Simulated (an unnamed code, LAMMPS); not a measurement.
# How settings change the result for liquid 62P2O5-12Al2O3-27MgO (mol %) at 3000 K (141 atoms), part 3 of 3

Aim: see how far forces, energy and pressure of liquid 62P2O5-12Al2O3-27MgO (mol %) at 3000 K (141 atoms) move when the settings change, and what each change costs. A setting counts as converged where the r.m.s. difference of forces stays under 1 % of the r.m.s. force.

unnamed code; Kohn-Sham DFT, PBE, PAW (set soft_2), plane waves.

The cell: 32 P, 6 Al, 7 Mg and 96 O. The network of bonds at the start is that of the classical potential that made the cell. Only the Γ point is sampled, in a cell whose shortest periodic width is 12 Å.

So far. Step 4 (Charge +1 (smearing 0.025 eV, spin polarised)): Forces differ from the reference by 135 meV/Å r.m.s., 5.1 % of their size. It took 16 min and 36 cycles; the reference's time can't be set against it, since the two runs asked for unlike analyses. The charged cell sits on a uniform background, and 3 levels, counted over both spins, are partly filled, with a moment of 1.00 μB; smearing, self-interaction or a start without moments can each leave the charge so.

### Step 8. The reference in detail

The comparisons rest on this run, so its electronic structure is set out here.

Length of the force by element:

```
element  coordination  atoms  mean length of the force (eV/Å)  spread  least  most
     Al           all      6                             4.42    3.00   1.72  9.83
     Mg           all      7                             2.48   0.847   1.51  4.01
      O           all     96                             3.59    2.11  0.597  10.3
      P           all     32                             5.46    2.35  0.678  9.88
```

Löwdin charges by element (they lack the spilled electrons, 0.095 e an atom on average):

```
element  coordination  atoms  mean charge (e)  spread   least    most
     Al           all      6             1.36   0.028    1.31    1.39
     Mg           all      7             1.65  0.0183    1.63    1.68
      O           all     96           -0.794  0.0861  -0.996  -0.654
      P           all     32             2.18  0.0579    2.02    2.29
```

States in the cell by windows of 1 eV, zero at the Fermi level; the larger projections on atomic orbitals stand beside the total:

```
from (eV)  to (eV)  total   O p  P p   O s
      -18      -17   17.2   0.6  2.8  13.3
      -17      -16    1.7   0.2  0.0   1.2
      -16      -15    7.3   3.8  0.8   1.4
      -15      -14    9.4   5.5  1.3   1.1
      -14      -13   10.3   6.3  1.5   1.2
      -13      -12   14.1   8.8  2.5   1.3
      -12      -11   15.4  10.1  3.2   0.9
      -11      -10   18.1  12.2  3.5   0.8
      -10       -9   20.1  13.9  2.6   1.6
       -9       -8   36.8  27.1  4.1   3.1
       -8       -7   51.3  40.9  4.5   3.4
       -7       -6   69.5  58.3  4.2   3.8
       -6       -5   68.0  59.1  3.3   2.8
       -5       -4   72.7  65.4  2.7   2.0
       -4       -3   77.6  71.8  1.8   1.3
       -3       -2   45.9  42.8  1.0   0.5
       -2       -1   38.4  36.1  0.7   0.3
       -1        0   21.6  20.2  0.3   0.2
        0        1    8.0   2.4  1.4   1.0
        1        2   13.4   3.1  3.0   1.5
        2        3   14.6   2.7  3.2   1.4
        3        4   24.1   4.3  6.4   2.3
        4        5   33.2   5.3  9.7   2.8
```

Between -26 and -18 eV lie 173 more states.

The stored curve holds about 768 of the 824 electrons; the rest, give or take the few that broadening carries across the Fermi level, lie in deeper levels below its range.

The levels nearest the highest filled one (over half full), pooled over k-points and spins:

```
level less the highest filled one (eV)  occupation
                                -0.428           2
                                -0.261        2.00
                                -0.241        2.00
                                -0.119        1.98
                               -0.0546        1.94
                                     0        1.83
                                 0.218       0.246
                                 0.757           0
                                 0.860           0
                                 0.955           0
                                  1.26           0
                                  1.43           0
```

ELF in the ab plane at fractional z = 0.334, with atoms of P and Al and Mg and O within 0.2 Å of it. It is the smooth field of the valence electrons, not physical close to the nuclei.

Values, 13 rows by 16 columns, each cell a mean:
```
0.30 0.65 0.49 0.18 0.13 0.12 0.29 0.08 0.04 0.05 0.06 0.02 0.06 0.19 0.08 0.02
0.65 0.79 0.61 0.05 0.04 0.52 0.79 0.48 0.12 0.03 0.01 0.03 0.12 0.35 0.13 0.05
0.17 0.33 0.21 0.03 0.03 0.25 0.49 0.41 0.54 0.26 0.02 0.26 0.32 0.07 0.03 0.05
0.53 0.09 0.04 0.50 0.55 0.15 0.12 0.66 0.83 0.37 0.06 0.15 0.19 0.10 0.13 0.40
0.43 0.12 0.08 0.70 0.80 0.59 0.14 0.25 0.33 0.30 0.32 0.47 0.20 0.15 0.38 0.31
0.33 0.13 0.04 0.17 0.30 0.21 0.03 0.60 0.71 0.46 0.21 0.32 0.06 0.06 0.49 0.63
0.54 0.02 0.08 0.08 0.10 0.23 0.09 0.55 0.78 0.33 0.57 0.44 0.05 0.13 0.69 0.62
0.24 0.12 0.02 0.03 0.08 0.17 0.28 0.14 0.13 0.03 0.16 0.12 0.47 0.65 0.35 0.44
0.64 0.59 0.27 0.37 0.22 0.69 0.72 0.57 0.05 0.01 0.07 0.12 0.39 0.42 0.26 0.64
0.70 0.38 0.49 0.70 0.19 0.62 0.78 0.50 0.04 0.03 0.35 0.42 0.05 0.17 0.17 0.42
0.26 0.56 0.42 0.18 0.03 0.07 0.10 0.04 0.02 0.12 0.19 0.27 0.06 0.04 0.06 0.04
0.63 0.67 0.71 0.15 0.02 0.11 0.07 0.01 0.22 0.72 0.73 0.38 0.16 0.22 0.03 0.04
0.20 0.55 0.55 0.16 0.04 0.01 0.01 0.00 0.11 0.56 0.62 0.19 0.18 0.24 0.03 0.01
```
Columns run along a (12.4 Å), rows up along b (12.4 Å). Atoms in or near the plane, at fractional coordinates: P at (0.63, 0.59), Al at (0.39, 0.56), Mg at (0.75, 0.78), O at (0.95, 0.51), O at (0.10, 0.11), O at (0.02, 0.31), O at (0.38, 0.31).

Electrostatic potential energy in the ab plane at fractional z = 0.334, with atoms of P and Al and Mg and O within 0.2 Å of it. With pseudopotentials it is smooth inside the atoms' cores, unlike the true potential.

Values in eV, 13 rows by 16 columns, each cell a mean:
```
  5 -13  -7   4   7   7   7   7   7   7   7   7   9   9   9   9
  2 -25   2   8   7   3 -17  -4   4   7   5   2   1   6   9   9
  6   6   9   9   9   6  -4  -4   3   7   2 -25 -36  -2   6   7
  2   7   9  10   9   9   7   2 -14   6   3 -10 -17   1   5   0
-19   6   9   7  -3   2  -2   4   4 -14 -20   0   6   6  -5 -38
 -9   7   9  10   7  -9  -7 -11 -20 -34 -40  -3   8   7  -5 -33
  3   9  11  11   9   0  -6  -3 -13   0  -1   6   8   5 -16 -36
  6   9  10  10   9   9   8   9   9   8   7   6   3 -14 -37  -8
-31  -4   2   5   6 -12 -22   9  10   8   6   5   5  -3 -13  -9
-19 -38 -31  -2   8   1  -5  11  10   9   7   7   8   8   8   3
  2 -23 -15   5  10  11  11  11  10   8   4   4   7   9  10   8
  3 -37 -12   7  10  11  11  11   9  -2 -15  -2   6   9   9   9
  6 -12 -10   3   8  10  10   9   9   3  -3   5   8  10   9   9
```
Columns run along a (12.4 Å; values clipped at the 3rd and 97th percentile), rows up along b (12.4 Å). Atoms in or near the plane, at fractional coordinates: P at (0.63, 0.59), Al at (0.39, 0.56), Mg at (0.75, 0.78), O at (0.95, 0.51), O at (0.10, 0.11), O at (0.02, 0.31), O at (0.38, 0.31).

Mean Löwdin charges: Al +1.36, Mg +1.65, O -0.79, P +2.18 e (they miss 1.6 % of the electrons, so they add up to more than the cell's charge).

### Step 9. Local order

These statistics describe the geometry on which the runs were made.

Density 2.48 g/cm³, 13.58 Å³ an atom.

Pair distribution functions g(r), in bins of 0.2 Å:

```csv
r (Å),total,O-O,O-P,O-Mg,O-Al,P-P,P-Mg
1.30,0.04,0.00,0.13,0.00,0.00,0.00,0.00
1.50,3.01,0.00,9.65,0.00,0.57,0.00,0.00
1.70,1.20,0.00,3.10,0.36,3.69,0.00,0.00
1.90,0.45,0.00,0.48,2.55,2.22,0.00,0.00
2.10,0.29,0.22,0.00,1.27,1.83,0.00,0.00
2.30,0.86,1.51,0.05,1.48,0.74,0.00,0.00
2.50,1.34,2.71,0.04,0.90,0.21,0.00,0.00
2.70,0.80,1.45,0.17,0.31,0.75,0.00,0.00
2.90,0.63,0.91,0.15,0.55,0.49,0.87,0.80
3.10,1.00,1.01,0.39,0.71,0.95,3.40,2.80
3.30,0.75,0.66,0.74,0.81,0.86,0.99,1.54
3.50,0.95,0.84,1.11,0.92,0.64,0.49,2.20
3.70,0.96,0.83,1.30,0.49,1.25,0.22,1.26
3.90,1.08,0.66,1.67,1.20,1.66,0.39,1.12
4.10,1.15,0.83,1.52,1.60,1.43,1.17,0.61
4.30,1.06,1.02,1.04,1.29,1.50,0.73,1.28
4.50,1.17,1.11,1.34,1.51,1.04,0.95,0.50
4.70,1.07,1.20,0.82,0.98,1.20,1.43,1.67
4.90,1.09,1.25,0.89,0.80,0.49,1.74,0.71
5.10,1.06,1.12,0.92,1.31,0.66,1.54,1.31
5.30,0.95,1.06,0.71,0.68,1.03,1.26,1.21
5.50,0.93,0.96,0.76,1.08,1.14,1.19,1.02
5.70,0.97,1.01,1.05,1.02,0.56,0.96,0.63
5.90,0.98,0.89,1.20,0.78,0.76,0.90,0.88
6.10,0.95,0.89,1.13,0.86,1.07,0.53,0.81
```

Local excerpt of 13 atoms (numbers count through the whole input) about O76, which bears the longest force; x, y, z are measured from there.

```
atom      x      y      z  distance (Å)  Löwdin charge (e)     Fx     Fy  Fz (eV/Å)
 O76   0.00   0.00   0.00          0.00              -0.70   7.64  -6.82       0.87
  P2  -1.14   0.88   0.03          1.44               2.16  -3.55   6.04      -6.88
 P22   1.52  -0.89   0.04          1.76               2.08   2.35   0.39      -1.77
O129   0.75  -1.65   1.27          2.21              -0.71  -0.74  -0.37      -0.36
 O87  -0.54   1.87  -1.07          2.22              -0.95  -1.06   1.50       1.86
 O54  -2.24   0.01  -0.92          2.42              -0.79   0.74   0.53       1.96
 O51  -1.96   1.42   1.10          2.66              -0.79  -0.99  -0.73       2.25
 O56   1.46  -2.02  -1.18          2.76              -0.72  -3.92   0.82       3.08
 O55   1.79   1.28   1.75          2.81              -0.77  -1.64  -0.10       3.35
O136   2.44   0.03  -1.47          2.85              -0.74   0.32   2.05      -1.06
O121   2.92  -1.01   0.76          3.18              -0.70  -1.24   0.86      -1.38
 P14   0.52  -2.28   2.61          3.51               2.25  -3.07   0.74       0.81
Mg43   0.19   3.79   0.06          3.80               1.63  -3.89  -0.92       0.21
```

### Step 10. Summary of results

```json
{
  "free energy per atom": "-676.2682 eV/atom",
  "pressure": "3.419 GPa",
  "r.m.s. force component": "2.671 eV/Å",
  "wall time of the 4 DFT runs": "78 min"
}
```

**Reading.** Tightening the reference moves its forces by 7.0e-4 % with the preset high at the same cutoff, within the tolerance. No finished run tests a higher cutoff or a denser k-mesh on its own, so convergence there is open, and in a cell without a clear gap sampling can be the largest error.

In the run with charge +1 (smearing 0.025 eV, spin polarised): the cell holds a total moment of 0.997 μB. In the reference run: levels near the Fermi energy are neither full nor empty under the smearing, so no gap is quoted.

**Limits.** The force components of 2.7 eV/Å r.m.s. reflect the temperature of the frame as well as the gap between the generating potential and DFT. The stress is far from hydrostatic: its diagonal is 4.4, 0.3, 5.5 GPa, compression counted positive. The pressure of 3.4 GPa is that of one thermal frame, in which the classical model's bond lengths enter as well as the volume, without the kinetic term. Charged cells carry a uniform neutralising background, with no correction for images.

Measured cost of this study's runs, whether or not they are used above (Mg7Al6P32O96, 141 atoms):

| program | run | level | charge | k-mesh | cutoff | hardware | wall time |
| --- | --- | --- | --- | --- | --- | --- | --- |
| unnamed code | SCF and DOS | PBE | 0 | 1×1×1 | 420 eV | 4 threads of Arm Neoverse N1, overloaded host | 5.7 min |
| unnamed code | SCF and DOS | PBE, spin-polarised | +1 | 1×1×1 | 420 eV | 4 threads of Arm Neoverse N1, overloaded host | 16 min |
| unnamed code | SCF and DOS | PBE | 0 | 1×1×1 | 420 eV | 4 threads of Arm Neoverse N1, shared host | 3.1 min |

[Logs are printed without paths, hosts, clocks, repeated set-up lines and the standing remarks that a program may print on its own settings, such as how far it seeks lower states.]

[Hosts, paths, dates, database ids (printed as entryN), source tags and the programs' standing remarks are cut or masked in the printed files.]
